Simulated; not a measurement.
# CH2 on Ag(100), ontop start, 2x2 cell: work function, bands and core levels

Aim: how the adsorbate changes the work function, the valence spectrum and the core levels in CH2 on Ag(100), ontop start, 2x2 cell. Spin–orbit coupling is left out of the bands throughout.

Program: an electronic-structure code. Level of theory: DFT, PBE, plane-wave PAW, scalar-relativistic; PAW set soft_1. Results are calculated unless marked as measured.

**1. Set-up**

The cell holds 5 atoms: 5 Ag. Cell: a = 2.934 Å, b = 2.934 Å, c = 23.300 Å, α = 90.0°, β = 90.0°, γ = 90.0°. It derives from Ag. Vacuum lies along c.

**2. The clean face**

The clean face is the reference for what the added atoms change.

File input.yaml:

```yaml
crystal:
  lattice:
    - [2.9344931419, 0.0, 0.0]
    - [0.0, 2.9344931419, 0.0]
    - [0.0, 0.0, 23.3]
  atoms:
    - { symbol: Ag, position: [0.0, 0.0, 0.678111588] }
    - { symbol: Ag, position: [0.5, 0.5, 0.589055794] }
    - { symbol: Ag, position: [0.0, 0.0, 0.5] }
    - { symbol: Ag, position: [0.5, 0.5, 0.410944206] }
    - { symbol: Ag, position: [0.0, 0.0, 0.321888412] }
kpoints:
  mp_grid: { grid: [14, 14, 1] }
scf:
  occupations: { method: fermi_dirac, width: 0.05 }
  n_extra_bands: 12
hamiltonian:
  xc: pbe
  pseudopotentials: { kind: paw, paw: { folder: soft_1 } }
output:
  forces: true
  write_potential: true
  volumetric_format: []
  dos:
    projected: true
    de: 0.05
    e_range: [-30, 12]
    method: { smearing: { sigma: 0.1, scheme: gaussian } }
efield:
  axis: 3
  dipole_correction: true
relax:
  f_tol: 0.03
  max_steps: 50
  constraints: [{ sites: [2, 3, 4] }]
```

The run is started by

```sh
> dft run input.yaml --threads 8 --pin off --max-ram 40960MiB --backend cuda --events-out ev --progress --plain --runs-dir out
```

Numbers of over 12 decimals in the logs are rounded to 6 here.

What it wrote:

```text
The last accepted step is kept in <dir> (removed where the run ends without a failure and the disk answers)
scf.n_extra_bands = 12 over 48 filled bands (N_el = 95.0): the run solves 60 bands
Engine: dft, aarch64-unknown-linux-gnu
Pseudopotentials: kind: paw
Pseudopotential: Ag, paw, valence charge 19, recommended cutoff 420 eV (normal), soft_1/Ag.paw
Functional definition: PBE
  parameter kappa = 0.804
  parameter beta = 0.066725
  exchange = pbe_x(kappa = kappa, mu = beta*pi^2/3)
  correlation = pbe_c(beta = beta)
[...]
Crystal: 5 atoms, lattice volume = 200.642 Å³
Basis set: ecut = 420 eV, 3841 PW (Γ), exchange–correlation on 40×40×320 points (8 copies of the dense FFT grid, shifted against one another)
Bands: 60, of which v1, the nominal top of the filled ones, is band 48 counted from 1 (47 counted from 0)
Symmetry: 8 space group operations
k-points: 36 of 196
Non-local potential: Ag, projectors of the file, l = 0: 3, l = 1: 2, l = 2: 2, l = 3: 1
PAW form: soft (Blöchl's): semilocal exchange-correlation on the pseudo side does not see the compensation charge
PAW one-centre angular grid: Ag, 590 points (default); XC on 64 Gauss nodes
Initial density: superposition of atomic densities (neutral atoms: chi_scale 0, normalization atom)
Initial wavefunctions: pseudopotential atomic-orbital guess
[...]
Functional: x = pbe(κ = 0.804, μ = 0.219515), c = pbe(β = 0.066725)
SCF iter   1: F=—  HF=-37953.183457 eV  |F-HF|=—  |Δ(HF+E_count)|=         —  Δρ=4.00e-2  dr2=3.89e0  ethr=3.10e-3  p=0.000 e·Å  D=1.23e-13 V/Å  ΔV_dip=-0.00 eV  dr2_dipole=3.24e-8  V_vac-E_F(+/−)=4.58/4.58 eV  ⟨swp⟩=7.5  Hψ=8985  notcnv=0  defer=51
efield: sawtooth ramp at fractional position 0.9500 (placed from the atoms, in the widest stretch of the axis that holds none; the zero of the levels goes with the place), width 0.1000; the density the first Hamiltonian is built on has a dipole p = 0.000 e·Å; the dipole correction subtracts the counter field D = 1.23e-13 V/Å, which shifts the + side's vacuum level by -0.00 eV against the − side's; the planar-averaged density in the ramp window peaks in size at 4.0e-6 e/Å³
preconditioner: auto → LDOS  [metal: Δε(μ)=0.064 eV  Ē_g=9.620 eV  σ=0.050 eV  W_gap=0.28  n_scr=52 (ndim 8)  ℏωp=19.4 eV  f_vac=0.514  D(μ)=1.47/eV (n_scr^D=8)  β→1.0]
SCF iter   2: F=—  HF=-37954.016852 eV  |F-HF|=—  |Δ(HF+E_count)|=   8.33e-1  Δρ=5.86e-2  dr2=6.08e0  ethr=3.10e-3  p=0.000 e·Å  D=1.02e-5 V/Å  ΔV_dip=-0.00 eV  dr2_dipole=7.94e-9  V_vac-E_F(+/−)=4.14/4.14 eV  ⟨swp⟩=2.8  Hψ=4759  notcnv=0  defer=212
[...]
SCF iter   7: F=-37952.183808 eV  HF=-37952.183812 eV  |F-HF|=3.83e-6  |Δ(HF+E_count)|=   4.20e-8  Δρ=5.39e-5  dr2=5.67e-6  ethr=2.37e-8  p=-0.000 e·Å  D=-1.49e-7 V/Å  ΔV_dip=0.00 eV  dr2_dipole=2.45e-12  V_vac-E_F(+/−)=4.21/4.21 eV  ⟨swp⟩=17.0  Hψ=21181  notcnv=0
SCF 1 converged in 7 iterations: F = -37952.183808 eV  dr2 = 5.67e-6
  greatest PAW one-centre occupation: 1.001 electrons in one spin orbital (limit 2), on the Ag atom at site 2 (counted from 0), in its partial waves of l = 0
relax step   1: F+E_penalty+E_count = -37952.18380797 eV  Δ(F+E_penalty+E_count) = +0.000e0 eV  max|allowed force component| = 1.216e-1 eV/Å  Δτ_max = 0.0000 Å  (7 SCF iters, dr2 threshold 2.25e-5 eV, accepted)
[...]
iter 1 solved again at ethr=3.86e-6 eV; its pass at ethr=3.10e-3 eV (dr2=3.66e-3 eV) is discarded
SCF iter   1: F=—  HF=-37952.184616 eV  |F-HF|=—  |Δ(HF+E_count)|=         —  Δρ=9.64e-4  dr2=2.62e-3  ethr=3.86e-6  p=-0.000 e·Å  D=-3.68e-7 V/Å  ΔV_dip=0.00 eV  dr2_dipole=4.63e-4  V_vac-E_F(+/−)=4.20/4.20 eV  ⟨swp⟩=2.8  Hψ=6736  notcnv=0  defer=205
efield: sawtooth ramp at fractional position 0.9500 (handed on by an earlier solve), width 0.1000; the density the first Hamiltonian is built on has a dipole p = -0.000 e·Å; the dipole correction subtracts the counter field D = -3.68e-7 V/Å, which shifts the + side's vacuum level by +0.00 eV against the − side's; the planar-averaged density in the ramp window peaks in size at 2.6e-6 e/Å³
preconditioner: auto → LDOS  [metal: Δε(μ)=0.081 eV  Ē_g=9.940 eV  σ=0.050 eV  W_gap=0.36  n_scr=52 (ndim 8)  ℏωp=19.4 eV  f_vac=0.516  D(μ)=1.35/eV (n_scr^D=8)  β→1.0]
[...]
SCF 2 converged in 5 iterations: F = -37952.186455 eV  dr2 = 2.79e-7
relax step   2: F+E_penalty+E_count = -37952.18645461 eV  Δ(F+E_penalty+E_count) = -2.647e-3 eV  max|allowed force component| = 3.281e-2 eV/Å  Δτ_max = 0.0562 Å  (5 SCF iters, dr2 threshold 9.24e-7 eV, accepted)
[...]
SCF 3 converged in 5 iterations: F = -37952.186639 eV  dr2 = 1.94e-8
relax step   3: F+E_penalty+E_count = -37952.18663865 eV  Δ(F+E_penalty+E_count) = -1.840e-4 eV  max|allowed force component| = 1.191e-3 eV/Å  Δτ_max = 0.0120 Å  (5 SCF iters, accepted)
[...]
SCF converged after 5 iterations
Free energy (F): -37952.186639 eV
Harris-Foulkes:  -37952.186639 eV  (|F-HF|=4.69e-9)
Internal energy: -37952.175141 eV  (E = F + TS)
E sigma→0 (E₀):  -37952.180890 eV
Entropy (-TS):   -0.011498 eV (-2.300 meV/atom)
Fermi energy:    4.926562 eV
Dipole field:    D = 0.000539 V/Å  (p = 0.000597 e·Å, saw-weighted, corrected)
Work function:   Φ+ = 4.2009 eV   Φ− = 4.2135 eV
Levels:          The Fermi level and band energies are counted from a zero that moves with the ramp; work functions are not
--- Per-component energies (eV) ---
  E_band       = -2331.905696
  E_kinetic    = 2337.065254
  E_local      = -127535.177537  (includes V_loc(G=0)·N_el)
  E_nonlocal   = 159.676088
  E_hartree    = 63106.764669
  E_xc         = -792.419837
  E_vxc        = -1002.529152  (∫ρ·V_xc dr)
  E_paw        = -19779.150153  (= ΣΔE_a)
  E_vpaw       = -2504.464699  (= ΣTr[D̂ρ^β])
  E_aug_tail   = 0.001984  (compensation charges beyond the density's cutoff)
  E_efield     = 0.000000  (sawtooth field / dipole correction)
  E_vefield    = 0.000443  (∫n·V_field dr)
  E_ewald      = 44551.064392
  E_smearing   = -0.011498  (= −TS)
  E_closure    = -0.000000  (closes the sum)
  Σ components = -37952.186639   (vs F -37952.186639, Δ=0.00e0)
--- Forces (eV/Å), atoms counted from 1 ---
  atom   1  Ag     0.00000000     0.00000000    -0.00119142
  atom   2  Ag     0.00000000     0.00000000     0.00102651
  atom   3  Ag    -0.00000000     0.00000000    -0.00520815
  atom   4  Ag     0.00000000     0.00000000    -0.11523853
  atom   5  Ag     0.00000000     0.00000000     0.12068726
  max |Σ_I F_I| component: 7.57e-5 eV/Å
--- Band table (eV; the first three rows and the last of 36) ---
  k-point 0: bands = [... 44 lower, 1.9079, 1.9644, 2.0753, 2.0753, 3.1034, 5.1538, 6.3657, 8.8898, ... 8 higher]
  k-point 1: bands = [... 44 lower, 1.8620, 1.9140, 1.9379, 2.0859, 3.2950, 5.3089, 6.5670, 8.9774, ... 8 higher]
  k-point 2: bands = [... 44 lower, 1.8044, 1.9595, 2.0813, 2.1029, 3.7276, 5.7300, 7.1089, 9.2396, ... 8 higher]
  k-point 35: bands = [... 44 lower, 2.3845, 7.1060, 7.1060, 8.5245, 8.5245, 10.4185, 10.4185, 11.3530, ... 8 higher]
--- Relaxed structure (3 steps of the walk, 3 accepted, 0 SCFs on fresh bases) ---
  F+E_penalty+E_count = -37952.18663865 eV   max|allowed force component| = 1.191e-3 eV/Å
  atoms:
    - { symbol: Ag, position: [0, 0.0, 0.676213] }
    - { symbol: Ag, position: [0.5, 0.5, 0.589097] }
    - { symbol: Ag, position: [0.0, 0.0, 0.500000] }
    - { symbol: Ag, position: [0.5, 0.5, 0.410944] }
    - { symbol: Ag, position: [0.0, 0.0, 0.321888] }
```

It took 3.4 s on 1 × NVIDIA GB200 with 8 threads of Arm Neoverse V2, shared host; peak memory 1.3 GiB.

Step by step:

| step | energy less that of the first step (eV) | largest force component (eV/Å) |
| --- | --- | --- |
| 1 | 0.0000 | 0.1216 |
| 2 | -0.0026 | 0.0328 |
| 3 | -0.0028 | 0.0012 |

The run keeps the 8 symmetry operations that it works with, so distortions that break them were not tested.

The atoms that moved most (Å):

| atom | dx | dy | dz | length |
| --- | --- | --- | --- | --- |
| Ag1 | 0.000 | 0.000 | -0.044 | 0.044 |

Final coordinates:

```xyz
5
Lattice="2.9345 0.0000 0.0000 0.0000 2.9345 0.0000 0.0000 0.0000 23.3000" Properties=species:S:1:pos:R:3
Ag    0.0000    0.0000   15.7558
Ag    1.4672    1.4672   13.7260
Ag    0.0000    0.0000   11.6500
Ag    1.4672    1.4672    9.5750
Ag    0.0000    0.0000    7.5000
```

Numbers from this step:

| Quantity | Value |
| --- | --- |
| free energy | -37952.1866 eV |
| energy at zero smearing | -37952.1809 eV |
| smearing term TS | 0.01150 eV |
| Fermi energy | 4.927 eV |
| symmetry operations | 8 |
| zero of energy | Fermi level |
| share of occupied states in no projected shell | 0.0098 of the occupied states in the window |
| DOS at the Fermi level | 1.367 states/eV/cell |
| work function, upper face | 4.201 eV |
| work function, lower face | 4.213 eV |

From the Fermi level. Table of planar mean, electrostatic potential by z:

| z (Å) | planar mean, electrostatic potential (eV) |
| --- | --- |
| 0.0 | 4.21 |
| 0.5 | 4.21 |
| 1.0 | 4.21 |
| 1.5 | 4.21 |
| 2.0 | 4.21 |
| 2.5 | 4.21 |
| 3.0 | 4.21 |
| 3.5 | 4.21 |
| 4.0 | 4.21 |
| 4.5 | 4.20 |
| 5.0 | 4.15 |
| 5.5 | 3.99 |
| 6.0 | 3.42 |
| 6.5 | 1.06 |
| 7.0 | -5.98 |
| 7.5 | -7.76 |
| 8.0 | -6.12 |
| 8.5 | -0.763 |
| 9.0 | -5.46 |
| 9.5 | -7.94 |
| 10.0 | -6.88 |
| 10.5 | -1.10 |
| 11.0 | -4.41 |
| 11.5 | -7.84 |
| 12.0 | -7.31 |
| 12.5 | -1.82 |
| 13.0 | -3.43 |
| 13.5 | -7.81 |
| 14.0 | -7.76 |
| 14.5 | -2.98 |
| 15.0 | -3.07 |
| 15.5 | -7.59 |
| 16.0 | -7.63 |
| 16.5 | -2.52 |
| 17.0 | 2.66 |
| 17.5 | 3.78 |
| 18.0 | 4.08 |
| 18.5 | 4.17 |
| 19.0 | 4.19 |
| 19.5 | 4.20 |
| 20.0 | 4.20 |
| 20.5 | 4.20 |
| 21.0 | 4.20 |
| 21.5 | 4.20 |
| 22.0 | 4.20 |
| 22.5 | 4.20 |
| 23.0 | 4.21 |

Recipe: projected DOS times atomic cross section and asymmetry factor (linear light, 0° from the polarisation), occupied states only, Fermi edge at 300 K, a Lorentzian width of 0.05 eV growing by 0.03 eV per eV of binding energy, and a resolution of 0.6 eV. Each atom is damped by exp[−depth/(λ cos θ)], θ = 75° from the normal, λ from the universal curve. Curves are cut 10 eV under the photon energy, above any shell that the free atom's threshold puts out of reach, or at the lower edge of the window: 8.9 eV at 21.2 eV, 8.9 eV at 150 eV, 8.9 eV at 1486.7 eV and 8.9 eV at 9251.7 eV. Matrix elements of the solid and inelastic losses aren't modelled, nor non-dipole terms, which matter above 3 keV.

How the area divides among the shells (%):

| shell | 21.2 eV | 150 eV | 1486.7 eV | 9251.7 eV |
| --- | --- | --- | --- | --- |
| Ag 5s | 0.2 | 11.6 | 1.7 | 22.0 |
| Ag 4d | 99.6 | 88.3 | 98.2 | 77.7 |

At the Fermi level the DOS is 1.37 states/eV a cell.

**3. Relaxing the atoms**

System of this step: Ag20H2C. The cell holds 23 atoms: 2 H, 1 C and 20 Ag. Cell: a = 5.869 Å, b = 5.869 Å, c = 25.870 Å, α = 90.0°, β = 90.0°, γ = 90.0°. It derives from Ag. How the cell was made: adsorbate; added: CH2; site: ontop; coverage 0.25 monolayer; cell: 2x2; on one face. Regions: ad, 3 atoms (2 H and 1 C); L1, 4 atoms (4 Ag); L2, 4 atoms (4 Ag); L3, 4 atoms (4 Ag); rest, 8 atoms (8 Ag). Vacuum lies along c.

The cut or typed positions aren't at rest, and spectra shift with geometry, so the relaxation comes first. 12 atoms are held to stand for the bulk. A dipole correction cancels the field between unlike faces.

File input.yaml:

```yaml
crystal:
  lattice:
    - [5.8689862838, 0.0, 0.0]
    - [0.0, 5.8689862838, 0.0]
    - [0.0, 0.0, 25.87]
  atoms:
    - { symbol: H, position: [0.156687429, 0.0, 0.710088906] }
    - { symbol: H, position: [0.847919562, 0.0, 0.710088906] }
    - { symbol: C, position: [0.000860277, 0.0, 0.686122922] }
    - { symbol: Ag, position: [0.0, 0.0, 0.610746038] }
    - { symbol: Ag, position: [0.5, 0.0, 0.610746038] }
    - { symbol: Ag, position: [0.0, 0.5, 0.610746038] }
    - { symbol: Ag, position: [0.5, 0.5, 0.610746038] }
    - { symbol: Ag, position: [0.25, 0.25, 0.530537302] }
    - { symbol: Ag, position: [0.75, 0.25, 0.530537302] }
    - { symbol: Ag, position: [0.25, 0.75, 0.530537302] }
    - { symbol: Ag, position: [0.75, 0.75, 0.530537302] }
    - { symbol: Ag, position: [0.0, 0.0, 0.450328566] }
    - { symbol: Ag, position: [0.5, 0.0, 0.450328566] }
    - { symbol: Ag, position: [0.0, 0.5, 0.450328566] }
    - { symbol: Ag, position: [0.5, 0.5, 0.450328566] }
    - { symbol: Ag, position: [0.25, 0.25, 0.37011983] }
    - { symbol: Ag, position: [0.75, 0.25, 0.37011983] }
    - { symbol: Ag, position: [0.25, 0.75, 0.37011983] }
    - { symbol: Ag, position: [0.75, 0.75, 0.37011983] }
    - { symbol: Ag, position: [0.0, 0.0, 0.289911094] }
    - { symbol: Ag, position: [0.5, 0.0, 0.289911094] }
    - { symbol: Ag, position: [0.0, 0.5, 0.289911094] }
    - { symbol: Ag, position: [0.5, 0.5, 0.289911094] }
kpoints:
  mp_grid: { grid: [6, 6, 1] }
scf:
  occupations: { method: fermi_dirac, width: 0.05 }
  n_extra_bands: 17
hamiltonian:
  xc: pbe
  pseudopotentials: { kind: paw, paw: { folder: soft_1 } }
output:
  forces: true
  write_potential: true
  volumetric_format: []
efield:
  axis: 3
  dipole_correction: true
relax:
  f_tol: 0.03
  max_steps: 45
  constraints: [{ sites: [11, 12, 13, 14, 15, 16, 17, 18, 19, 20, 21, 22] }]
```

What it wrote:

```text
[...]
Crystal: 23 atoms, lattice volume = 891.092 Å³
Basis set: ecut = 420 eV, 17355 PW (Γ), exchange–correlation on 80×80×360 points (8 copies of the dense FFT grid, shifted against one another)
Bands: 210, of which v1, the nominal top of the filled ones, is band 193 counted from 1 (192 counted from 0)
Symmetry: 2 space group operations
[...]
k-points: 16 of 36 (time reversal used)
[...]
SCF iter   1: F=—  HF=-152097.727517 eV  |F-HF|=—  |Δ(HF+E_count)|=         —  Δρ=5.25e-2  dr2=4.64e1  ethr=3.10e-3  p=0.000 e·Å  D=3.97e-6 V/Å  ΔV_dip=-0.00 eV  dr2_dipole=7.52e0  V_vac-E_F(+/−)=4.87/4.87 eV  ⟨swp⟩=6.2  Hψ=12957  notcnv=0  defer=15
[...]
SCF iter   2: F=—  HF=-152099.781997 eV  |F-HF|=—  |Δ(HF+E_count)|=    2.05e0  Δρ=6.23e-2  dr2=6.72e1  ethr=3.10e-3  p=-0.230 e·Å  D=-4.66e-2 V/Å  ΔV_dip=1.21 eV  dr2_dipole=1.85e1  V_vac-E_F(+/−)=5.00/3.80 eV  ⟨swp⟩=3.7  Hψ=9383  notcnv=0  defer=106
[...]
SCF iter   9: F=-152088.968382 eV  HF=-152088.968379 eV  |F-HF|=2.39e-6  |Δ(HF+E_count)|=   2.15e-5  Δρ=2.68e-5  dr2=6.68e-6  ethr=5.83e-9  p=-0.001 e·Å  D=-2.30e-4 V/Å  ΔV_dip=0.01 eV  dr2_dipole=1.96e-7  V_vac-E_F(+/−)=4.30/4.29 eV  ⟨swp⟩=11.9  Hψ=44391  notcnv=0
SCF 1 converged in 9 iterations: F = -152088.968382 eV  dr2 = 6.68e-6
[...]
relax step   1: F+E_penalty+E_count = -152088.96838160 eV  Δ(F+E_penalty+E_count) = +0.000e0 eV  max|allowed force component| = 1.154e0 eV/Å  Δτ_max = 0.0000 Å  (9 SCF iters, dr2 threshold 2.25e-5 eV, accepted)
[...]
SCF 2 converged in 5 iterations: F = -152089.030889 eV  dr2 = 4.23e-5
relax step   2: F+E_penalty+E_count = -152089.03088918 eV  Δ(F+E_penalty+E_count) = -6.251e-2 eV  max|allowed force component| = 4.449e-1 eV/Å  Δτ_max = 0.1201 Å  (5 SCF iters, dr2 threshold 8.32e-5 eV, accepted)
[...]
SCF 3 converged in 5 iterations: F = -152089.038930 eV  dr2 = 6.07e-6
relax step   3: F+E_penalty+E_count = -152089.03892960 eV  Δ(F+E_penalty+E_count) = -8.040e-3 eV  max|allowed force component| = 8.709e-2 eV/Å  Δτ_max = 0.0307 Å  (5 SCF iters, dr2 threshold 1.24e-5 eV, accepted)
[...]
relax step   4: F+E_penalty+E_count = -152089.03916926 eV  Δ(F+E_penalty+E_count) = -2.397e-4 eV  max|allowed force component| = 5.500e-2 eV/Å  Δτ_max = 0.0094 Å  (5 SCF iters, accepted)
[...]
SCF 5 converged in 5 iterations: F = -152089.039316 eV  dr2 = 1.06e-8
relax step   5: F+E_penalty+E_count = -152089.03931604 eV  Δ(F+E_penalty+E_count) = -1.468e-4 eV  max|allowed force component| = 9.837e-4 eV/Å  Δτ_max = 0.0038 Å  (5 SCF iters, accepted)
[...]
SCF converged after 5 iterations
[...]
--- Relaxed structure (5 steps of the walk, 5 accepted, 0 SCFs on fresh bases) ---
  F+E_penalty+E_count = -152089.03931604 eV   max|allowed force component| = 9.837e-4 eV/Å
  atoms:
    - { symbol: H, position: [0.156239, 0.0, 0.712954] }
    - { symbol: H, position: [0.846204, 0.0, 0.713110] }
    - { symbol: C, position: [0.000990497, 0.0, 0.689337] }
    - { symbol: Ag, position: [-8.658170361330566e-5, 0.0, 0.610966] }
    - { symbol: Ag, position: [0.499935, 0.0, 0.606906] }
    - { symbol: Ag, position: [8.079807132853362e-5, 0.5, 0.614158] }
    - { symbol: Ag, position: [0.500058, 0.5, 0.607554] }
    - { symbol: Ag, position: [0.246677, 0.250732, 0.530551] }
    - { symbol: Ag, position: [0.753343, 0.250705, 0.530564] }
    - { symbol: Ag, position: [0.246677, 0.749268, 0.530551] }
    - { symbol: Ag, position: [0.753343, 0.749295, 0.530564] }
    - { symbol: Ag, position: [0.0, 0.0, 0.450329] }
    - { symbol: Ag, position: [0.5, 0.0, 0.450329] }
    - { symbol: Ag, position: [0.0, 0.5, 0.450329] }
    - { symbol: Ag, position: [0.5, 0.5, 0.450329] }
    - { symbol: Ag, position: [0.25, 0.25, 0.370120] }
    - { symbol: Ag, position: [0.750000, 0.25, 0.370120] }
    - { symbol: Ag, position: [0.25, 0.750000, 0.370120] }
    - { symbol: Ag, position: [0.750000, 0.750000, 0.370120] }
    - { symbol: Ag, position: [0.0, 0.0, 0.289911] }
    - { symbol: Ag, position: [0.5, 0.0, 0.289911] }
    - { symbol: Ag, position: [0.0, 0.5, 0.289911] }
    - { symbol: Ag, position: [0.5, 0.5, 0.289911] }
```

Elapsed: 6.9 s, on 1 × NVIDIA GB200 with 8 threads; peak memory 1.7 GiB.

Relaxation path:

| step | energy less that of the first step (eV) | largest force component (eV/Å) |
| --- | --- | --- |
| 1 | 0.0000 | 1.1540 |
| 2 | -0.0625 | 0.4449 |
| 3 | -0.0705 | 0.0871 |
| 4 | -0.0708 | 0.0550 |
| 5 | -0.0709 | 0.0010 |

Forces are held to the 2 operations that the run works with; a distortion that breaks them can't arise in this run.

The atoms that moved most (Å):

| atom | dx | dy | dz | length |
| --- | --- | --- | --- | --- |
| Ag5 | 0.000 | 0.000 | -0.099 | 0.099 |
| Ag6 | 0.000 | 0.000 | 0.088 | 0.088 |
| C3 | 0.001 | 0.000 | 0.083 | 0.083 |
| Ag7 | 0.000 | 0.000 | -0.083 | 0.083 |
| H2 | -0.010 | 0.000 | 0.078 | 0.079 |
| H1 | -0.003 | 0.000 | 0.074 | 0.074 |
| Ag9 | 0.020 | 0.004 | 0.001 | 0.020 |
| Ag11 | 0.020 | -0.004 | 0.001 | 0.020 |

Numbers from this step:

```
free energy               : -152089.0393 eV
energy at zero smearing   : -152089.0100 eV
smearing term TS          : 0.05854 eV
Fermi energy              : 4.060 eV
symmetry operations       : 2
work function, upper face : 4.360 eV
work function, lower face : 4.295 eV
```

The relaxation ends 3.1 meV an atom lower, with a largest force component of 9.8e-4 eV/Å on the free atoms. For the work function, upper face, step 2 gave 4.20 eV; this run, with 23 atoms, gives 4.36 eV (+4 %).

(Continued in part 2 of 4.)

[Logs are printed without paths, hosts, clocks, repeated set-up lines and the standing remarks that a program may print on its own settings, such as how far it seeks lower states.]

[Hosts, paths, dates, database ids (printed as entryN), source tags and the programs' standing remarks are cut or masked in the printed files.]

[Maps of the electrostatic potential energy from the program leave out the sawtooth potential of an applied field or a dipole correction, so their vacuum need not be flat; work functions include it.]
